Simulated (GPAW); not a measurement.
## Si/Au(111): work function by functional and basis

How far do functional and basis move the work function of Si/Au(111)?

Main program and level: GPAW 26.7.0; GPAW, PAW setups; slab in vacuum, relaxation, in the first sound run; inputs show where later runs differ.

## 1. The structure

The cell holds 5 atoms: 4 Au and 1 Si. Its edges and angles: a = 2.885 Å, b = 2.885 Å, c = 23.055 Å, α = 90.0°, β = 90.0°, γ = 60.0°. Vacuum lies along c.

## 2. Relaxation

Forces are removed first; all later runs use this geometry. The lowest 2 atoms are held at bulk positions and keep their forces.

run.py reads:

```python
import json
import numpy as np
from ase import Atoms
from ase.constraints import FixAtoms
from ase.optimize import BFGS
from gpaw import GPAW, PW

slab = Atoms(
    ['Au', 'Au', 'Au', 'Au', 'Si'],
    positions=[
        [0.00000, 0.00000, 7.00000],
        [1.44250, 0.83283, 9.35559],
        [2.88500, 1.66565, 11.71118],
        [0.00000, 0.00000, 14.06677],
        [1.44250, 0.83283, 16.05469]],
    cell=[[2.885, 0.0, 0.0], [1.4425, 2.49848, 0.0], [0.0, 0.0, 23.05469]],
    pbc=[True, True, False])

slab.calc = GPAW(mode=PW(400), xc='PBE', kpts={'size': (13, 13, 1), 'gamma': True},
                 occupations={'name': 'fermi-dirac', 'width': 0.1}, nbands='200%',
                 convergence={'density': 1e-05}, maxiter=200,
                 poissonsolver={'dipolelayer': 'xy'},
                 symmetry={'tolerance': 1e-3, 'extra_ids': [1, 1, 0, 0, 0]}, txt='slab.txt')
result = {}
slab.set_constraint(FixAtoms([0, 1]))
path = []
opt = BFGS(slab, maxstep=0.2)
opt.attach(lambda: path.append((slab.get_potential_energy(), slab.positions.tolist(), slab.get_forces().tolist())))
result['relaxed'] = bool(opt.run(fmax=0.03, steps=40))
result['path'] = path
energy = slab.get_potential_energy()
fermi = slab.calc.get_fermi_level()
v = slab.calc.get_electrostatic_potential().mean((0, 1)) - fermi
n = slab.calc.get_pseudo_density().mean((0, 1))
L = slab.cell[2, 2]
z = np.arange(len(v)) * L / len(v)
low, high = slab.positions[:, 2].min(), slab.positions[:, 2].max()
below, above = np.interp([low - 4.8, high + 4.8], z, v)
slopes = [np.interp(x, z, np.gradient(v, z)) for x in (low - 4.8, high + 4.8)]
eps = np.array([[slab.calc.get_eigenvalues(k, s) for k in range(len(slab.calc.get_ibz_k_points()))]
                for s in range(slab.calc.get_number_of_spins())]) - fermi
top, bottom = eps[eps < 0].max(), eps[eps > 0].min()
dipole = slab.get_dipole_moment()[2]
print(f'energy {energy:.4f} eV, Fermi level {fermi:.4f} eV, dipole {dipole:.5f} e A')
print(f'potential 4.8 A off the faces, from the Fermi level: lower {below:.4f} eV, upper {above:.4f} eV')
print(f'slope of the potential there: lower {slopes[0]:.5f}, upper {slopes[1]:.5f} eV/A')
print(f'nearest levels on the mesh: {top:.4f} and {bottom:.4f} eV')
print('magnetic moment', round(slab.get_magnetic_moment(), 3))
result.update(energy=energy, fermi=fermi, dipole=dipole, below=below, above=above, slopes=slopes, edges=[top, bottom],
              z=z.tolist(), v=v.tolist(), n=n.tolist(), positions=slab.positions.tolist(),
              forces=slab.get_forces(apply_constraint=False).tolist(), moments=slab.get_magnetic_moments().tolist())
json.dump(result, open('result.json', 'w'))
```

Started as:

```
$ OMP_NUM_THREADS=1 OPENBLAS_NUM_THREADS=1 python run.py
```

Output:

```text
Step          Energy          fmax
BFGS:    0      -16.644121        0.955240
BFGS:    1      -16.657459        0.855375
BFGS:    2      -16.714965        0.421510
BFGS:    3      -16.722631        0.490609
BFGS:    4      -16.731749        0.507500
BFGS:    5      -16.744716        0.453962
BFGS:    6      -16.766178        0.520852
BFGS:    7      -16.789951        0.543927
BFGS:    8      -16.805966        0.456147
BFGS:    9      -16.811927        0.357526
BFGS:   10      -16.816620        0.243477
BFGS:   11      -16.821659        0.141933
BFGS:   12      -16.823352        0.052227
BFGS:   13      -16.823698        0.012955
energy -16.7911 eV, Fermi level 2.4955 eV, dipole 0.02898 e A
potential 4.8 A off the faces, from the Fermi level: lower 5.2124 eV, upper 4.4817 eV
slope of the potential there: lower -0.00038, upper 0.00028 eV/A
nearest levels on the mesh: -0.0524 and 0.0012 eV
magnetic moment 0.0
```

Elapsed: 19 min, on 1 thread of Arm Neoverse V1, shared host; peak memory 0.23 GiB.

The steps of the relaxation:

| step | energy less that of the first step (eV) | largest force (eV/Å) |
| --- | --- | --- |
| 1 | 0.0000 | 0.9552 |
| 2 | -0.0135 | 0.8554 |
| 3 | -0.0730 | 0.4215 |
| 4 | -0.0813 | 0.4906 |
| 5 | -0.0912 | 0.5075 |
| 6 | -0.1048 | 0.4540 |
| 7 | -0.1271 | 0.5209 |
| 8 | -0.1512 | 0.5439 |
| 9 | -0.1671 | 0.4561 |
| 10 | -0.1726 | 0.3575 |
| 11 | -0.1769 | 0.2435 |
| 12 | -0.1816 | 0.1419 |
| 13 | -0.1833 | 0.0522 |
| 14 | -0.1839 | 0.0130 |

The atoms that moved most (Å):

| atom | dx | dy | dz | length |
| --- | --- | --- | --- | --- |
| Si5 | 0.000 | 0.000 | 0.507 | 0.507 |
| Au4 | 0.000 | 0.000 | 0.321 | 0.321 |
| Au3 | 0.000 | 0.000 | 0.137 | 0.137 |

Final coordinates:

```xyz
5
Lattice="2.8850 0.0000 0.0000 1.4425 2.4985 0.0000 0.0000 0.0000 23.0547" Properties=species:S:1:pos:R:3
Au    0.0000    0.0000    7.0000
Au    1.4425    0.8328    9.3556
Au    2.8850    1.6657   11.8486
Au    0.0000    0.0000   14.3873
Si    1.4425    0.8328   16.5616
```

This step gave:

```
dipole along the normal                    : 0.02898 e·Å
levels nearest the Fermi level on the mesh : -0.05244, 0.001156 eV from the Fermi level
upper work function                        : 4.482 eV
lower work function                        : 5.212 eV
```

The electrostatic potential energy of an electron (without an applied field's), less the Fermi level, planar mean oscillates, so the rows of the table below give means over windows of 2.35 Å about each position, cut where the curve ends. Its maxima inside the range that stand out by 2 % of the span (Å: eV): 8.2: 0.436, 10.6: 1.23, 13.1: 1.24, 15.5: -1.35. Its minima: 7.0: -23.2, 9.4: -23.4, 11.8: -23.6, 14.4: -24.1, 16.5: -18.3.

The electrostatic potential energy of an electron (without an applied field's), less the Fermi level, planar mean by z; means over each step:

| z (Å) | electrostatic potential energy of an electron (without an applied field's), less the Fermi level, planar mean (eV) |
| --- | --- |
| 1.18 | 5.18 |
| 3.53 | 5.20 |
| 5.88 | -2.94 |
| 8.23 | -9.76 |
| 10.58 | -8.27 |
| 12.93 | -8.17 |
| 15.28 | -11.2 |
| 17.63 | -2.62 |
| 19.98 | 4.46 |
| 22.33 | 4.50 |

The pseudo valence density, planar mean oscillates, so the rows of the table below give means over windows of 2.35 Å about each position, cut where the curve ends. Its maxima inside the range that stand out by 2 % of the span (Å: e/Å³): 7.0: 1.26, 9.4: 1.28, 12.0: 1.23, 14.3: 1.25, 16.9: 0.268. Its minima: 8.1: 0.250, 10.7: 0.205, 13.0: 0.198, 16.7: 0.240.

Pseudo valence density, planar mean against z; means over each step:

| z (Å) | pseudo valence density, planar mean (e/Å³) |
| --- | --- |
| 1.18 | 1.3e-6 |
| 3.53 | 7.1e-4 |
| 5.88 | 0.351 |
| 8.23 | 0.646 |
| 10.58 | 0.575 |
| 12.93 | 0.562 |
| 15.28 | 0.568 |
| 17.63 | 0.131 |
| 19.98 | 7.8e-4 |
| 22.33 | 1.6e-6 |

The relaxation lowered the energy of the cell by 0.184 eV (energies extrapolated to zero smearing; the optimiser's log prints free energies). The largest force left on a free atom is 0.013 eV/Å.

## 3. The slab's potential

With the geometry fixed, the planar mean of the potential gives the vacuum level on each side.

This step: GPAW, PAW setups; slab in vacuum (GPAW 26.7.0).

run.py, as its differences from that of step 2:

```diff
@@ -3,4 +3,2 @@
 from ase import Atoms
-from ase.constraints import FixAtoms
-from ase.optimize import BFGS
 from gpaw import GPAW, PW
@@ -12,5 +10,5 @@
         [1.44250, 0.83283, 9.35559],
-        [2.88500, 1.66565, 11.71118],
-        [0.00000, 0.00000, 14.06677],
-        [1.44250, 0.83283, 16.05469]],
+        [2.88500, 1.66565, 11.84860],
+        [0.00000, 0.00000, 14.38730],
+        [1.44250, 0.83283, 16.56160]],
     cell=[[2.885, 0.0, 0.0], [1.4425, 2.49848, 0.0], [0.0, 0.0, 23.05469]],
@@ -22,10 +20,4 @@
                  poissonsolver={'dipolelayer': 'xy'},
-                 symmetry={'tolerance': 1e-3, 'extra_ids': [1, 1, 0, 0, 0]}, txt='slab.txt')
+                 symmetry={'tolerance': 1e-3}, txt='slab.txt')
 result = {}
-slab.set_constraint(FixAtoms([0, 1]))
-path = []
-opt = BFGS(slab, maxstep=0.2)
-opt.attach(lambda: path.append((slab.get_potential_energy(), slab.positions.tolist(), slab.get_forces().tolist())))
-result['relaxed'] = bool(opt.run(fmax=0.03, steps=40))
-result['path'] = path
 energy = slab.get_potential_energy()
```

Output:

```text
energy -16.7911 eV, Fermi level 2.4954 eV, dipole 0.02896 e A
potential 4.8 A off the faces, from the Fermi level: lower 5.2126 eV, upper 4.4818 eV
slope of the potential there: lower -0.00038, upper 0.00028 eV/A
nearest levels on the mesh: -0.0524 and 0.0012 eV
magnetic moment 0.0
```

Run time: 91 s. Hardware: 1 thread; peak memory 0.22 GiB.

Numbers from this step:

| Property | Result |
| --- | --- |
| dipole along the normal | 0.02896 e·Å |
| levels nearest the Fermi level on the mesh | -0.05244, 0.001153 eV from the Fermi level |
| lower work function | 5.213 eV |

The electrostatic potential energy of an electron (without an applied field's), less the Fermi level, planar mean oscillates, so the rows of the table below give means over windows of 2.35 Å about each position, cut where the curve ends. Its maxima inside the range that stand out by 2 % of the span (Å: eV): 8.2: 0.436, 10.6: 1.23, 13.1: 1.24, 15.5: -1.35. Its minima: 7.0: -23.2, 9.4: -23.4, 11.8: -23.6, 14.4: -24.1, 16.5: -18.3.

Table of electrostatic potential energy of an electron (without an applied field's), less the Fermi level, planar mean by z; means over each step:

z (Å), electrostatic potential energy of an electron (without an applied field's), less the Fermi level, planar mean (eV) and a bar from the least value:
```
     1.18        5.2 ##############################
     3.53        5.2 ##############################
     5.88       -2.9 ###############
     8.23       -9.8 ###
    10.58       -8.3 #####
    12.93       -8.2 ######
    15.28      -11.2 
    17.63       -2.6 ################
    19.98        4.5 #############################
    22.33        4.5 #############################
```

The pseudo valence density, planar mean oscillates, so the rows of the table below give means over windows of 2.35 Å about each position, cut where the curve ends. Its maxima inside the range that stand out by 2 % of the span (Å: e/Å³): 7.0: 1.26, 9.4: 1.28, 12.0: 1.23, 14.3: 1.25, 16.9: 0.268. Its minima: 8.1: 0.250, 10.7: 0.205, 13.0: 0.198, 16.7: 0.240.

Pseudo valence density, planar mean against z; means over each step:

z (Å), pseudo valence density, planar mean (e/Å³) and a bar:
```
     1.18       0.00 
     3.53       0.00 
     5.88       0.35 ################
     8.23       0.65 ##############################
    10.58       0.57 ###########################
    12.93       0.56 ##########################
    15.28       0.57 ##########################
    17.63       0.13 ######
    19.98       0.00 
    22.33       0.00
```

Force by atom:

| atom | x (eV/Å) | y (eV/Å) | z (eV/Å) | size |
| --- | --- | --- | --- | --- |
| Au1 | 0.000 | 0.000 | -0.598 | 0.598 |
| Au2 | 0.000 | 0.000 | 0.601 | 0.601 |
| Au3 | 0.000 | 0.000 | -0.010 | 0.010 |
| Au4 | 0.000 | 0.000 | -0.005 | 0.005 |
| Si5 | 0.000 | 0.000 | 0.013 | 0.013 |

The potential is flat to 3.8e-4 eV/Å where it is read, so the vacuum is wide enough.

## 4. Self-consistent run: xc = "vdW-DF2"

The same geometry under vdW-DF2, to see how far the functional moves the levels against the vacuum (the van der Waals functionals take revPBE setups).

run.py, as its differences from that of step 3:

```diff
@@ -16,3 +16,3 @@
 
-slab.calc = GPAW(mode=PW(400), xc='PBE', kpts={'size': (13, 13, 1), 'gamma': True},
+slab.calc = GPAW(mode=PW(400), xc='vdW-DF2', kpts={'size': (13, 13, 1), 'gamma': True},
                  occupations={'name': 'fermi-dirac', 'width': 0.1}, nbands='200%',
```

Output:

```text
energy -680.7278 eV, Fermi level 2.5165 eV, dipole 0.03524 e A
potential 4.8 A off the faces, from the Fermi level: lower 5.5304 eV, upper 4.6423 eV
slope of the potential there: lower -0.00116, upper 0.00091 eV/A
nearest levels on the mesh: -0.0028 and 0.0490 eV
magnetic moment 0.0
```

Run time: 2.7 min. Hardware: 1 thread; peak memory 0.33 GiB.

This step gave:

* dipole along the normal: 0.03524 e·Å
* levels nearest the Fermi level on the mesh: -0.002819, 0.04896 eV from the Fermi level
* upper work function: 4.642 eV
* lower work function: 5.530 eV

The electrostatic potential energy of an electron (without an applied field's), less the Fermi level, planar mean oscillates, so the rows of the table below give means over windows of 2.35 Å about each position, cut where the curve ends. Its maxima inside the range that stand out by 2 % of the span (Å: eV): 8.2: -0.0246, 10.6: 0.765, 13.1: 0.786, 15.5: -1.66. Its minima: 7.0: -23.3, 9.4: -23.6, 11.8: -23.8, 14.4: -24.3, 16.5: -18.3.

Electrostatic potential energy of an electron (without an applied field's), less the Fermi level, planar mean against z; means over each step:

z (Å), electrostatic potential energy of an electron (without an applied field's), less the Fermi level, planar mean (eV) and a bar from the least value:
```
     1.18        5.5 ##############################
     3.53        5.5 ##############################
     5.88       -2.9 ###############
     8.23      -10.1 ##
    10.58       -8.6 #####
    12.93       -8.5 #####
    15.28      -11.4 
    17.63       -2.6 ################
    19.98        4.6 ############################
    22.33        4.7 #############################
```

The pseudo valence density, planar mean oscillates, so the rows of the table below give means over windows of 2.35 Å about each position, cut where the curve ends. Its maxima inside the range that stand out by 2 % of the span (Å: e/Å³): 7.0: 1.27, 9.4: 1.28, 12.0: 1.23, 14.3: 1.25, 16.9: 0.272. Its minima: 8.1: 0.244, 10.7: 0.200, 13.0: 0.193, 16.7: 0.244.

Table of pseudo valence density, planar mean by z; means over each step:

| z (Å) | pseudo valence density, planar mean (e/Å³) |
| --- | --- |
| 1.18 | 3.6e-6 |
| 3.53 | 9.1e-4 |
| 5.88 | 0.351 |
| 8.23 | 0.645 |
| 10.58 | 0.575 |
| 12.93 | 0.562 |
| 15.28 | 0.568 |
| 17.63 | 0.131 |
| 19.98 | 9.7e-4 |
| 22.33 | 4.4e-6 |

Force by atom:

| atom | x (eV/Å) | y (eV/Å) | z (eV/Å) | size |
| --- | --- | --- | --- | --- |
| Au1 | 0.00 | 0.00 | -1.59 | 1.59 |
| Au2 | 0.00 | 0.00 | 0.77 | 0.77 |
| Au3 | 0.00 | 0.00 | 0.07 | 0.07 |
| Au4 | 0.00 | 0.00 | 0.00 | 0.00 |
| Si5 | 0.00 | 0.00 | 0.77 | 0.77 |

The upper face's work function is 4.642 eV, against 4.482 eV in the first plane-wave PBE run at this geometry.

## 5. OptPBE vdW: xc = "optPBE-vdW"

The same geometry under optPBE-vdW, to see how far the functional moves the levels against the vacuum (the van der Waals functionals take revPBE setups).

run.py, as its differences from that of step 4:

```diff
@@ -16,3 +16,3 @@
 
-slab.calc = GPAW(mode=PW(400), xc='vdW-DF2', kpts={'size': (13, 13, 1), 'gamma': True},
+slab.calc = GPAW(mode=PW(400), xc='optPBE-vdW', kpts={'size': (13, 13, 1), 'gamma': True},
                  occupations={'name': 'fermi-dirac', 'width': 0.1}, nbands='200%',
```

Output:

```text
energy -86.7458 eV, Fermi level 2.4396 eV, dipole 0.03016 e A
potential 4.8 A off the faces, from the Fermi level: lower 5.3738 eV, upper 4.6131 eV
slope of the potential there: lower -0.00063, upper 0.00046 eV/A
nearest levels on the mesh: -0.0085 and 0.0509 eV
magnetic moment 0.0
```

Elapsed: 1.8 min, on 1 thread; peak memory 0.33 GiB.

This step gave:

| Item | Value |
| --- | --- |
| dipole along the normal | 0.03016 e·Å |
| levels nearest the Fermi level on the mesh | -0.008455, 0.05094 eV from the Fermi level |
| upper work function | 4.613 eV |
| lower work function | 5.374 eV |

The upper face's work function is 4.613 eV, against 4.482 eV in the first plane-wave PBE run at this geometry.

## 6. Self-consistent run: xc = "RPBE"

The same geometry under RPBE, to see how far the functional moves the levels against the vacuum.

run.py, as its differences from that of step 5:

```diff
@@ -16,3 +16,3 @@
 
-slab.calc = GPAW(mode=PW(400), xc='optPBE-vdW', kpts={'size': (13, 13, 1), 'gamma': True},
+slab.calc = GPAW(mode=PW(400), xc='RPBE', kpts={'size': (13, 13, 1), 'gamma': True},
                  occupations={'name': 'fermi-dirac', 'width': 0.1}, nbands='200%',
```

Output:

```text
energy -14.2334 eV, Fermi level 2.6117 eV, dipole 0.02435 e A
potential 4.8 A off the faces, from the Fermi level: lower 5.0288 eV, upper 4.4138 eV
slope of the potential there: lower -0.00046, upper 0.00030 eV/A
nearest levels on the mesh: -0.0528 and 0.0003 eV
magnetic moment 0.0
```

The job ended after 94 s (1 thread; peak memory 0.22 GiB).

This step gave:

```
dipole along the normal                    : 0.02435 e·Å
levels nearest the Fermi level on the mesh : -0.05284, 3.49e-4 eV from the Fermi level
upper work function                        : 4.414 eV
lower work function                        : 5.029 eV
```

The electrostatic potential energy of an electron (without an applied field's), less the Fermi level, planar mean oscillates, so the rows of the table below give means over windows of 2.35 Å about each position, cut where the curve ends. Its maxima inside the range that stand out by 2 % of the span (Å: eV): 8.2: 0.295, 10.6: 1.09, 13.1: 1.10, 15.5: -1.45. Its minima: 7.0: -23.3, 9.4: -23.5, 11.8: -23.7, 14.4: -24.2, 16.5: -18.4.

The electrostatic potential energy of an electron (without an applied field's), less the Fermi level, planar mean by z; means over each step:

z (Å), electrostatic potential energy of an electron (without an applied field's), less the Fermi level, planar mean (eV) and a bar from the least value:
```
     1.18        5.0 ##############################
     3.53        5.0 ##############################
     5.88       -3.1 ###############
     8.23       -9.9 ###
    10.58       -8.4 #####
    12.93       -8.3 ######
    15.28      -11.3 
    17.63       -2.7 ################
    19.98        4.4 #############################
    22.33        4.4 #############################
```

The upper face's work function is 4.414 eV, against 4.482 eV in the first plane-wave PBE run at this geometry.

## 7. Self-consistent run: xc = "LDA"

The same geometry under LDA, to see how far the functional moves the levels against the vacuum.

run.py, as its differences from that of step 6:

```diff
@@ -16,3 +16,3 @@
 
-slab.calc = GPAW(mode=PW(400), xc='RPBE', kpts={'size': (13, 13, 1), 'gamma': True},
+slab.calc = GPAW(mode=PW(400), xc='LDA', kpts={'size': (13, 13, 1), 'gamma': True},
                  occupations={'name': 'fermi-dirac', 'width': 0.1}, nbands='200%',
```

Output:

```text
energy -21.9141 eV, Fermi level 2.1698 eV, dipole 0.03903 e A
potential 4.8 A off the faces, from the Fermi level: lower 5.6320 eV, upper 4.6484 eV
slope of the potential there: lower -0.00029, upper 0.00026 eV/A
nearest levels on the mesh: -0.0012 and 0.0442 eV
magnetic moment 0.0
```

Wall time 92 s (1 thread); peak memory 0.22 GiB.

Numbers from this step:

* dipole along the normal: 0.03903 e·Å
* levels nearest the Fermi level on the mesh: -0.001152, 0.04418 eV from the Fermi level
* upper work function: 4.648 eV
* lower work function: 5.632 eV

The electrostatic potential energy of an electron (without an applied field's), less the Fermi level, planar mean oscillates, so the rows of the table below give means over windows of 2.35 Å about each position, cut where the curve ends. Its maxima inside the range that stand out by 2 % of the span (Å: eV): 8.2: 0.895, 10.6: 1.68, 13.1: 1.68, 15.5: -1.05. Its minima: 7.0: -22.9, 9.4: -23.0, 11.8: -23.3, 14.4: -23.8, 16.5: -18.1.

The electrostatic potential energy of an electron (without an applied field's), less the Fermi level, planar mean by z; means over each step:

| z (Å) | electrostatic potential energy of an electron (without an applied field's), less the Fermi level, planar mean (eV) |
| --- | --- |
| 1.18 | 5.59 |
| 3.53 | 5.62 |
| 5.88 | -2.54 |
| 8.23 | -9.36 |
| 10.58 | -7.86 |
| 12.93 | -7.78 |
| 15.28 | -10.9 |
| 17.63 | -2.46 |
| 19.98 | 4.63 |
| 22.33 | 4.68 |

The upper face's work function is 4.648 eV, against 4.482 eV in the first plane-wave PBE run at this geometry.

(Part 1 of 2 ends here.)

[Logs are printed without paths, hosts, clocks, repeated set-up lines and the standing remarks that a program may print on its own settings, such as how far it seeks lower states.]

[Hosts, paths, dates, database ids (printed as entryN), source tags and the programs' standing remarks are cut or masked in the printed files.]
